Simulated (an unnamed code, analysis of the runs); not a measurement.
# Scatterers in a linear Se chain, part 4 of 5

Aim: how strongly do single defects scatter electrons in this chain?

unnamed code; DFT LDA, plane waves, PAW; relaxation of a chain's period (the session's first sound run).

So far, transmission at the energy nearest the Fermi level, one spin: step 5 (transmission between the leads, 15 atoms, defect Li placed …) 0.165.

## 7. The open system, 14 atoms, defect one atom moved sideways, not relaxed

This step: DFT LDA, plane waves, PAW; transmission of a junction in a chain (unnamed code).

System of this step: linear Se chain, one atom moved sideways, not relaxed. The cell holds 14 atoms: 14 Se. Cell: a = 7.500 Å, b = 7.500 Å, c = 32.700 Å, α = 90.0°, β = 90.0°, γ = 90.0°. Regions: held atoms, 8 atoms (8 Se); free atoms, 6 atoms (6 Se). Vacuum lies along a and b. The structure's axis is c.

The transmission is computed for this geometry in the same way.

input.yaml

```yaml
crystal:
  lattice:
    - [7.5, 0.0, 0.0]
    - [0.0, 7.5, 0.0]
    - [0.0, 0.0, 32.7001899415]
  atoms:
    - { symbol: Se, position: [0.5, 0.5, 0.0] }
    - { symbol: Se, position: [0.5, 0.5, 0.071428571] }
    - { symbol: Se, position: [0.5, 0.5, 0.142857143] }
    - { symbol: Se, position: [0.5, 0.5, 0.214285714] }
    - { symbol: Se, position: [0.5, 0.5, 0.285714286] }
    - { symbol: Se, position: [0.5, 0.5, 0.357142857] }
    - { symbol: Se, position: [0.5, 0.5, 0.428571429] }
    - { symbol: Se, position: [0.553333333, 0.5, 0.5] }
    - { symbol: Se, position: [0.5, 0.5, 0.571428571] }
    - { symbol: Se, position: [0.5, 0.5, 0.642857143] }
    - { symbol: Se, position: [0.5, 0.5, 0.714285714] }
    - { symbol: Se, position: [0.5, 0.5, 0.785714286] }
    - { symbol: Se, position: [0.5, 0.5, 0.857142857] }
    - { symbol: Se, position: [0.5, 0.5, 0.928571429] }
kpoints:
  mp_grid: { grid: [1, 1, 4] }
scf:
  occupations: { method: fermi_dirac, width: 0.05 }
hamiltonian:
  xc: lda
output:
  transmission:
    e_range: [-2, 2]
    de: 0.035
    kmesh: [1, 1]
    reduced_basis: true
    leads: [[13, 0]]
  dos: { projected: true, e_range: [-4, 3] }
  write_potential: true
  write_density: true
  volumetric_format: npy
```

Command:

```sh
$ dft run input.yaml --threads 4 --pin off --max-ram 8192MiB --backend cpu --events-out ev --progress --plain --runs-dir out
```

Numbers of over 12 decimals in the logs are rounded to 6 here.

Log:

```text
[...]
Crystal: 14 atoms, lattice volume = 1839.386 Å³
Basis set: ecut = 420 eV, 35973 PW (Γ)
Bands: 135, of which v1, the nominal top of the filled ones, is band 112 counted from 1 (111 counted from 0)
Symmetry: 4 space group operations
[...]
k-points: 3 of 4
[...]
SCF iter   1: F=—  HF=-75354.011855 eV  |F-HF|=—  |Δ(HF+E_count)|=         —  Δρ=3.91e-3  dr2=3.53e-1  ethr=1.77e-3  ⟨swp⟩=6.0  Hψ=1563  notcnv=0  defer=7
[...]
SCF iter   7: F=-75353.910612 eV  HF=-75353.910612 eV  |F-HF|=4.72e-8  |Δ(HF+E_count)|=   1.42e-7  Δρ=1.39e-6  dr2=6.09e-8  ethr=4.46e-11  ⟨swp⟩=11.7  Hψ=1407  notcnv=0
SCF 1 converged in 7 iterations: F = -75353.910612 eV  dr2 = 6.09e-8
[...]
transmission: 41 of 246 steps passed
transmission: 82 of 246 steps passed
[...]
transmission: 246 of 246 steps passed
[...]
SCF converged after 7 iterations
Free energy (F): -75353.910612 eV
[...]
Internal energy: -75353.813552 eV  (E = F + TS)
E sigma→0 (E₀):  -75353.862082 eV
Entropy (-TS):   -0.097060 eV (-6.933 meV/atom)
Fermi energy:    -3.070773 eV
[...]
--- Band table (eV) ---
  k-point 0: bands = [... 108 lower, -3.9679, -3.3872, -3.3851, -3.3704, -3.3505, -2.5694, -2.4876, -2.4859, ... 19 higher]
  k-point 1: bands = [... 108 lower, -3.6388, -3.6232, -3.4175, -3.1350, -3.0576, -2.7478, -2.6786, -2.3502, ... 19 higher]
  k-point 2: bands = [... 108 lower, -3.8743, -3.8605, -3.0429, -2.9818, -2.9043, -2.8955, -2.5883, -2.5790, ... 19 higher]
--- Transmission ---
  basis      : 497 plane waves across, 41 finite elements along
  points     : 1, standing for a mesh of 1 x 1
[...]
filled         : 11.7 meV over the level at which it is neutral
    channels       : 3.000000e0 a spin
[...]
junction   : crystal 0 to crystal 0, 0.47 to 30.83 Å
    transmission   : 2.972340e0 a spin
[...]
conductance    : 4.0937e14 S/m² at 300 K (4.0936e14 on every other energy)
[...]
resistance     : 2.2879e-5 Ω µm² beyond half of each lead's own
```

Run time: 44 s. Hardware: 4 threads of Arm Neoverse V1, shared host; peak memory 2.8 GiB; 2.7 min of CPU time.

This step gave:

| Item | Value |
| --- | --- |
| energy at zero smearing | -75353.8621 eV |
| transmission at the energy nearest the Fermi level, one spin | 2.972 |
| step of the lead's Hamiltonian | 3.4 meV |
| conductance of the junction | 2.972 G₀ |

The transmission, one spin by energy, zero at the Fermi level:

```
energy (eV)  transmission, one spin
     -2.000                    2.98
     -1.895                    2.99
     -1.790                    2.99
     -1.685                    3.00
     -1.615                    3.00
     -1.510                    3.00
     -1.405                    3.00
     -1.300                    3.00
     -1.195                    2.98
     -1.090                    2.99
     -0.985                    2.99
     -0.915                    2.99
     -0.810                    2.99
     -0.705                    2.99
     -0.600                    2.98
     -0.495                    2.98
     -0.390                    2.98
     -0.285                    2.98
     -0.215                    2.98
     -0.110                    2.98
     -0.005                    2.97
      0.100                    2.97
      0.205                    2.96
      0.310                    2.94
      0.415                    2.92
      0.485                    2.90
      0.590                    2.85
      0.695                    2.79
      0.800                    2.70
      0.905                    2.55
      1.010                   0.946
      1.115                   0.980
      1.185                   0.984
      1.290                   0.987
      1.395                   0.988
      1.500                   0.989
      1.605                   0.990
      1.710                   0.990
      1.815                   0.990
      1.885                   0.990
```

Open channels of the lead, one spin against energy, zero at the Fermi level:

energy (eV), open channels of the lead, one spin and a bar from the least value:
```
   -2.000       3.00 ##############################
   -1.790       3.00 ##############################
   -1.615       3.00 ##############################
   -1.405       3.00 ##############################
   -1.195       3.00 ##############################
   -0.985       3.00 ##############################
   -0.810       3.00 ##############################
   -0.600       3.00 ##############################
   -0.390       3.00 ##############################
   -0.215       3.00 ##############################
   -0.005       3.00 ##############################
    0.205       3.00 ##############################
    0.415       3.00 ##############################
    0.590       3.00 ##############################
    0.800       3.00 ##############################
    1.010       1.00 
    1.185       1.00 
    1.395       1.00 
    1.605       1.00 
    1.815       1.00
```

Projected DOS an atom over height of the atomic layer and energy from the Fermi level. Layers: Se Se Se Se Se Se Se Se Se Se Se Se Se Se (hydrogen named only where alone); broadened by a Gaussian of 0.15 eV, since few k-points sample the long cell.

Values in states/eV, 22 rows by 14 columns, each cell a mean:
```
0.18 0.13 0.17 0.14 0.14 0.16 0.14 0.21 0.14 0.16 0.14 0.14 0.17 0.13
0.71 0.69 0.68 0.63 0.58 0.53 0.50 0.52 0.50 0.53 0.58 0.63 0.68 0.69
1.15 1.16 1.20 1.19 1.14 1.06 0.97 0.94 0.97 1.06 1.14 1.19 1.20 1.16
0.84 0.89 0.95 1.04 1.07 1.07 0.99 0.94 0.99 1.07 1.07 1.04 0.95 0.89
0.81 0.78 0.70 0.70 0.76 0.85 0.85 0.81 0.85 0.85 0.76 0.70 0.70 0.78
0.67 0.68 0.64 0.60 0.63 0.72 0.70 0.67 0.70 0.72 0.63 0.60 0.64 0.68
0.68 0.75 0.82 0.72 0.67 0.78 0.83 0.76 0.83 0.78 0.67 0.72 0.82 0.75
0.67 0.63 0.65 0.69 0.63 0.62 0.70 0.72 0.70 0.62 0.63 0.69 0.65 0.63
0.72 0.62 0.61 0.71 0.63 0.61 0.70 0.70 0.70 0.61 0.63 0.71 0.61 0.62
0.74 0.76 0.74 0.75 0.77 0.72 0.78 0.84 0.78 0.72 0.77 0.75 0.74 0.76
0.58 0.66 0.62 0.61 0.66 0.60 0.65 0.72 0.65 0.60 0.66 0.61 0.62 0.66
0.72 0.74 0.73 0.74 0.74 0.73 0.74 0.85 0.74 0.73 0.74 0.74 0.73 0.74
0.84 0.77 0.84 0.77 0.83 0.78 0.82 0.91 0.82 0.78 0.83 0.77 0.84 0.77
0.80 0.76 0.80 0.76 0.80 0.75 0.81 0.92 0.81 0.75 0.80 0.76 0.80 0.76
0.87 0.97 0.91 0.91 0.97 0.87 0.98 1.11 0.98 0.87 0.97 0.91 0.91 0.97
0.95 0.95 0.90 1.00 0.94 0.85 1.06 1.16 1.06 0.85 0.94 1.00 0.90 0.95
1.15 1.10 1.21 1.24 0.96 1.14 1.40 1.36 1.40 1.14 0.96 1.24 1.21 1.10
1.49 1.59 1.59 1.38 1.46 1.83 1.69 1.48 1.69 1.83 1.46 1.38 1.59 1.59
2.20 2.10 1.98 2.13 2.38 2.25 1.67 1.39 1.67 2.25 2.38 2.13 1.98 2.10
1.15 1.10 1.08 1.16 1.12 0.89 0.65 0.57 0.65 0.89 1.12 1.16 1.08 1.10
0.19 0.20 0.21 0.19 0.17 0.17 0.18 0.20 0.18 0.17 0.17 0.19 0.21 0.20
0.10 0.13 0.16 0.11 0.10 0.16 0.18 0.19 0.18 0.16 0.10 0.11 0.16 0.13
```
Columns: height of the atomic layer (Å) from 0 to 30.4; rows upwards: energy from the Fermi level (eV) from -3.98 to 1.47.

The conductance is 2.97 G₀, with 3 channels a spin open in the lead. The lead's Hamiltonian steps by 3.4 meV, which the program lets pass, though it counts in the error estimate.

## 8. Landauer integrals, 14 atoms

This step: Landauer integrals over the computed T(E), interpolated linearly between its energies (analysis of the runs above).

Numbers from this step:

```
conductance at 300 K, interpolated from T(E) : 2.972 G₀
thermopower at 300 K                         : 0.1054 μV/K
Lorenz number over L0                        : 0.9991
```

T(E) held rigid; rough near sharp steps of T(E). Conductance at 300 K against shift of the leads' level:

shift of the leads' level (eV), conductance at 300 K (G₀) and a bar from the least value:
```
     -1.6       3.00 ##############################
     -1.4       3.00 ##############################
     -1.2       2.99 ##############################
     -1.0       2.99 ##############################
     -0.8       2.99 ##############################
     -0.6       2.98 ##############################
     -0.4       2.98 ##############################
     -0.2       2.98 ##############################
      0.0       2.97 ##############################
      0.2       2.96 #############################
      0.4       2.92 #############################
      0.6       2.84 ############################
      0.8       2.69 #########################
      1.0       1.56 #########
      1.2       0.98 
      1.4       0.99 
      1.6       0.99
```

T(E) held rigid; rough near sharp steps of T(E). Thermopower at 300 K against shift of the leads' level:

shift of the leads' level (eV), thermopower at 300 K (μV/K) and a bar from the least value:
```
    -1.65        0.0 
    -1.55        0.0 
    -1.40        0.0 
    -1.30        0.1 
    -1.20        0.0 
    -1.10       -0.1 
    -0.95        0.0 
    -0.85        0.0 
    -0.75        0.0 
    -0.65        0.0 
    -0.50        0.0 
    -0.40        0.0 
    -0.30        0.0 
    -0.15        0.1 
    -0.05        0.1 
     0.05        0.1 
     0.15        0.2 
     0.30        0.5 #
     0.40        0.7 #
     0.50        1.0 #
     0.65        1.6 ##
     0.75        2.4 ##
     0.85        5.6 #####
     0.95       31.1 ##############################
     1.10        8.8 #########
     1.20        0.0 
     1.30       -0.1 
     1.40       -0.1 
     1.55        0.0 
     1.65        0.0
```

The two levels move by half the bias each and T(E) is held rigid. Current from the zero-bias T(E) against bias:

```
bias (V)  current from the zero-bias T(E) (μA)
   0.000                                     0
   0.100                                  23.0
   0.200                                  46.0
   0.300                                  69.1
   0.400                                  92.1
   0.500                                   115
   0.600                                   138
   0.700                                   161
   0.800                                   184
   0.900                                   207
   1.000                                   229
   1.100                                   252
   1.200                                   275
   1.300                                   297
   1.400                                   320
   1.500                                   342
   1.600                                   364
   1.700                                   386
   1.800                                   407
   1.900                                   428
   2.000                                   447
```

The thermopower is 0.105 μV/K. The Lorenz ratio is 1.00, where the Wiedemann-Franz law gives 1. Moving the level by up to 0.1 eV either way gives 0.065 to 0.18 μV/K.

[end of part 4 of 5]

[Logs are printed without paths, hosts, clocks, repeated set-up lines and the standing remarks that a program may print on its own settings, such as how far it seeks lower states.]

[Hosts, paths, dates, database ids (printed as entryN), source tags and the programs' standing remarks are cut or masked in the printed files.]
